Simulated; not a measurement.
# Quasiparticle gap of TeWO (2H monolayer (Janus)), part 2 of 2

How far does one-shot GW move the PBE gap of TeWO (2H monolayer (Janus))?

PBE, then G0W0 on it, plane waves, PAW. Known limits of the many-body steps: finite bands, screening cutoff and k mesh; no spin-orbit coupling in G0W0; screening cutoff under 40 eV in some runs; crude mesh.

So far. Step 2 (The PBE band structure): Over mesh and path the gap is 0.701 eV, from k = Γ to k = (0.400, 0.000, 0.000). The least direct gap found is 1.598 eV, at k = (0.111, 0.444, 0.000). The program's warnings for this run: xc potential rough in thin density. Step 3 (The quasiparticle correction): Over all 7 irreducible mesh points the G0W0 gap is 1.240 eV, from k = Γ to k = (0.000, -0.500, 0.000). The PBE gap of this run on the mesh is 0.716 eV.

In doubt: masses and optical values from hybrid runs of this build are listed as unsure (in some of the runs), which bears on the screening that GW takes from such a start.

**4. Spin-orbit coupling in PBE**

This run has two-component orbitals with spin-orbit coupling.

This step: DFT, PBE with spin-orbit coupling, plane waves, PAW; PAW set soft_1.

The input, input.yaml:

```yaml
crystal:
  lattice:
    - [3.1874273731, 0.0, 0.0]
    - [-1.5937136866, 2.7603930778, 0.0]
    - [0.0, 0.0, 29.3]
  atoms:
    - { symbol: W, position: [0.3333333333, 0.6666666667, 0.5153992336] }
    - { symbol: O, position: [0.6666666667, 0.3333333333, 0.5520064464] }
    - { symbol: Te, position: [0.6666666667, 0.3333333333, 0.4479935536] }
  periodic: [true, true, false]
kpoints:
  mp_grid: { grid: [9, 9, 1] }
  band_path:
    path:
      - [0, 0, 0]
      - [0.5, 0, 0]
      - [0.3333333333333, 0.3333333333333, 0]
      - [0, 0, 0]
    npoints: 10
hamiltonian:
  xc: pbe
  pseudopotentials: { kind: paw_fr, paw: { folder: soft_1 } }
scf:
  occupations: { method: fermi_dirac, width: 0.02 }
  n_extra_bands: 10
magnetization:
  noncollinear: true
  spin_orbit: true
output:
  eigenvalues: true
```

On the command line:

```
$ dft run input.yaml --threads 8 --pin off --max-ram 17510MiB --backend cpu --events-out ev --progress --plain --runs-dir out
```

Numbers of over 12 decimals in the logs are rounded to 6 here.

Log:

```text
[...]
non-collinear run that drives no moment, with spin-orbit: no starting moment large enough to seed its density (crystal.atoms[].spin), no starting occupations that ask for one, no magnetisation constraint and no magnetic field, so the semilocal B_xc is pinned to zero
Crystal: 3 atoms, lattice volume = 257.798 Å³
Basis set: ecut = 420 eV, 5113 PW (Γ)
Bands: 46, of which v1, the nominal top of the filled ones, is band 36 counted from 1 (35 counted from 0)
Symmetry: 6 space group operations + 6 with time reversal
[...]
k-points: 12 of 81 (time reversal used)
Projection manifold: j_resolved (fully-relativistic pseudo-atomic orbitals)
[...]
SCF iter   1: F=—  HF=-17961.945110 eV  |F-HF|=—  |Δ(HF+E_count)|=         —  Δρ=4.82e-2  dr2=1.09e1  dr2_m=0.00e0 (ungated)  ethr=3.10e-3  |M|=0.00e0 ∫|m|=0.00e0 μB  |m|>n=0.0e0 m-floor=0.0e0 τ_xc=0.0e0  β_m=0.30  ⟨swp⟩=17.8  Hψ=4560  notcnv=0  defer=1
[...]
spin=Noncollinear: Resta preconditioning applied to the charge; magnetization (m_x, m_y, m_z) channels mix plain (no charge-response kernel on spin).
SCF iter   2: F=—  HF=-17960.478506 eV  |F-HF|=—  |Δ(HF+E_count)|=    1.47e0  Δρ=2.06e-2  dr2=4.17e0  dr2_m=0.00e0 (ungated)  ethr=3.10e-3  |M|=0.00e0 ∫|m|=0.00e0 μB  |m|>n=0.0e0 m-floor=0.0e0 τ_xc=0.0e0  β_m=0.27  ⟨swp⟩=6.2  Hψ=1590  notcnv=0  defer=41
[...]
SCF iter  11: F=-17960.074628 eV  HF=-17960.074628 eV  |F-HF|=5.92e-8  |Δ(HF+E_count)|=   2.16e-7  Δρ=5.27e-6  dr2=8.09e-8  dr2_m=0.00e0 (ungated)  ethr=2.78e-10  |M|=0.00e0 ∫|m|=0.00e0 μB  |m|>n=0.0e0 m-floor=0.0e0 τ_xc=0.0e0  ⟨swp⟩=21.5  Hψ=3825  notcnv=0
SCF 1 converged in 11 iterations: F = -17960.074628 eV  dr2 = 8.09e-8
[...]
SCF converged after 11 iterations
Magnetization: |M| = 0.0000 μB,  M = (+0.0000, +0.0000, +0.0000) μB
Absolute magnetization: 0.0000 μB (∫|m|)
  site 0: m = (+0.0000, +0.0000, +0.0000) μB, |m| = 0.0000 μB  (R = 0.88 Å)
  site 1: m = (+0.0000, +0.0000, +0.0000) μB, |m| = 0.0000 μB  (R = 0.88 Å)
  site 2: m = (+0.0000, +0.0000, +0.0000) μB, |m| = 0.0000 μB  (R = 1.11 Å)
Free energy (F): -17960.074628 eV
[...]
Internal energy: -17960.074628 eV  (E = F + TS)
E sigma→0 (E₀):  -17960.074628 eV
Entropy (-TS):   -0.000000 eV (-0.000 meV/atom)
Fermi energy:    -4.302475 eV
[...]
--- Band table (eV; the first three rows and the last of 12) ---
  k-point 0: bands = [... 32 lower, -5.7096, -5.7096, -4.5696, -4.5696, -2.4767 (-2.4767°), -2.4767 (-2.4767°), -2.4321 (-2.4321°), -2.4321 (-2.4321°), ... 6 higher]
  k-point 1: bands = [... 32 lower, -5.9354, -5.8484, -4.7219, -4.7218, -2.7960 (-2.7960°), -2.6521 (-2.6521°), -2.3537 (-2.3537°), -2.2721 (-2.2722°), ... 6 higher]
  k-point 2: bands = [... 32 lower, -6.1592, -6.0542, -5.3990, -5.2942, -3.5043, -3.2493, -2.4818, -2.4745, ... 6 higher]
  k-point 11: bands = [... 32 lower, -7.5187, -7.4528, -6.0273, -5.6782, -3.8737, -3.8534, -2.9837, -2.9712, ... 6 higher]
  ° read free of the cell's end (the report's vacuum.weakly_bound_levels)
```

The job ended after 19 s (8 threads of Arm Neoverse V1, shared host; peak memory 1.8 GiB; 2.4 min of CPU time).

Numbers from this step:

- filled bands: 36
- gap: 0.5427 eV
- valence top at: Γ
- conduction bottom at: k = (0.400, 0.000, 0.000)
- least direct gap: 1.378 eV
- cell height: 29.30 Å
- thickness between outer atoms: 3.048 Å
- ionisation potential (top face): 5.814 eV
- electron affinity (top face): 5.271 eV

Over mesh and path the gap is 0.543 eV, from k = Γ to k = (0.400, 0.000, 0.000). The least direct gap found is 1.378 eV, at k = (0.433, 0.133, 0.000). PBE+SOC against PBE: 0.543 − 0.701 = −0.158 eV, with the same mesh, set of files (read in its fully relativistic form for the spin-orbit run) and cutoff, and both edges at the same k points.

**5. The runs together**

Each gap is the least one over the points named; times are wall times on shared hosts, not benchmarks. A G0W0 time includes the run's own self-consistent start. Rows marked * are further runs, not shown as steps, whose inputs differ from the G0W0 step on the same start in the columns given; solver thresholds can differ too.

```tsv
level	mesh	files, cutoff	bands summed, screening	points	gap (eV)	valence top	conduction bottom	least direct gap (eV)	time
PBE	9×9×1	soft_1 PAW, 420 eV	-	mesh and path	0.701	Γ	(0.400, 0.000, 0.000)	1.598	3.3 s
PBE+SOC	9×9×1	soft_1 PAW, 420 eV	-	mesh and path	0.543	Γ	(0.400, 0.000, 0.000)	1.378	19 s
G0W0@PBE*	6×6×1	soft_1 PAW, 420 eV	100, 27 eV	all 7 irreducible mesh points	1.401	Γ	(0.000, -0.500, 0.000)	2.422	11 s
G0W0@PBE*	6×6×1	soft_1 PAW, 420 eV	250, 54 eV	all 7 irreducible mesh points	1.243	Γ	(0.000, -0.500, 0.000)	2.410	42 s
G0W0@PBE	6×6×1	soft_1 PAW, 420 eV	517, 90 eV	all 7 irreducible mesh points	1.240	Γ	(0.000, -0.500, 0.000)	2.435	3.5 min
G0W0@PBE*	6×6×1	soft_1 PAW, 420 eV	936, 135 eV	all 7 irreducible mesh points	1.275	Γ	(0.000, -0.500, 0.000)	2.451	16 min
G0W0@PBE*	9×9×1	soft_1 PAW, 420 eV	250, 54 eV	all 12 irreducible mesh points	1.248	Γ	(0.000, 0.444, 0.000)	2.202	2.2 min
G0W0@PBE*	3×3×1	soft_1 PAW, 420 eV	250, 54 eV	all 3 irreducible mesh points	1.202	Γ	(0.000, 0.333, 0.000)	2.548	13 s
```

**6. Summary of results**

| Quantity | Value |
| --- | --- |
| PBE gap over mesh and path | 0.701 eV, from k = Γ to k = (0.400, 0.000, 0.000) |
| G0W0@PBE gap over all 7 irreducible mesh points | 1.240 eV, from k = Γ to k = (0.000, -0.500, 0.000) |
| PBE+SOC gap over mesh and path | 0.543 eV |
| GW settings | 6×6×1 mesh, 499 empty bands, screening to 90 eV, PAW set soft_1 files |
| known limits | finite bands, screening cutoff and k mesh; no spin-orbit coupling in G0W0; screening cutoff under 40 eV in some runs; crude mesh |

Over all 7 irreducible mesh points the G0W0 gap is 1.240 eV, from k = Γ to k = (0.000, -0.500, 0.000). The PBE gap of this run on the mesh is 0.716 eV. The two states that bound the G0W0 gap lie that far apart at the start, so the correction of the gap is 1.240 − 0.716 = +0.524 eV. The valence state moves by −4.708 − (−4.596) = −0.112 eV and the conduction state by −3.468 − (−3.880) = +0.412 eV, on the run's own scale; with 100 bands the edge states move by +0.235 and +0.920 eV, so the split between the edges depends on the bands and cutoff. Over mesh and path, PBE puts the conduction bottom at k = (0.400, 0.000, 0.000), where no G0W0 correction was computed. The G0W0 gap over the whole zone is therefore not known from this run; at its settings it can only be equal to or under the 1.240 eV found, and no correction is carried over from another point. For the start itself the gap is 0.701 eV over mesh and path and 0.716 eV on the mesh of the G0W0 run, in runs that differ in mesh (9×9×1 and 6×6×1). From 100 bands and 27 eV to 936 bands and 135 eV the gap moves by 1.275 − 1.401 = −0.126 eV (rung by rung 1.401, 1.243, 1.240, 1.275 eV); bands and screening cutoff rise together, so their parts are not told apart. The gap turns back along the series (1.401, 1.243, 1.240, 1.275 eV), so no line is drawn and the limit is not known. With the 9×9×1 mesh in place of the 6×6×1 mesh and all else as in the G0W0@PBE row with 250 bands, the gap differs by 1.248 − 1.243 = +0.005 eV, and that of the start by 0.705 − 0.716 = −0.011 eV; an edge lies at another k point, so this need not be the shift of one pair of states. With the 3×3×1 mesh in place of the 6×6×1 mesh and all else as in the G0W0@PBE row with 250 bands, the gap differs by 1.202 − 1.243 = −0.041 eV, and that of the start by 0.732 − 0.716 = +0.016 eV; an edge lies at another k point, so this need not be the shift of one pair of states. G0W0 on other starts in this series, not shown as steps and not all at these settings: 1.456 eV on HSE06 (6×6×1, soft_1 PAW, 250 bands, 54 eV). PBE+SOC against PBE: 0.543 − 0.701 = −0.158 eV, with the same mesh, set of files (read in its fully relativistic form for the spin-orbit run) and cutoff, and both edges at the same k points. What spin-orbit coupling does to the G0W0 levels was not computed, so no sum with the G0W0 gap is formed. For the G0W0 step: the program's warnings for this run: metallic iterate. For the further run with 100 bands on the 6×6×1 mesh, the program warns: metallic iterate. For the further run with 250 bands on the 6×6×1 mesh, the program warns: metallic iterate. For the further run with 936 bands on the 6×6×1 mesh, the program warns: metallic iterate. For the further run with 250 bands on the 9×9×1 mesh, the program warns: metallic iterate. The G0W0 runs are scalar-relativistic. G0W0 is shown with one set of atomic data (soft_1 PAW), so the error from the files is not known here. A screening cutoff under 40 eV is crude: G0W0@PBE with 100 bands at 27 eV. The 3×3×1 mesh is crude for this cell: the images of its supercell lie only 10 Å apart.

[Paths, hosts, dates, memory and timing lines, banners, echoed tables and standing remarks are left out of the program output.]

[Logs are printed without paths, hosts, clocks, repeated set-up lines and the standing remarks that a program may print on its own settings, such as how far it seeks lower states.]

[Runs of the session that timed out or met a known fault of the program may be left out.]

[Cells called generated may have been cut or substituted from an entry of the Crystallography Open Database or the Materials Project.]

[Hosts, paths, dates, database ids (printed as entryN), source tags and the programs' standing remarks are cut or masked in the printed files.]
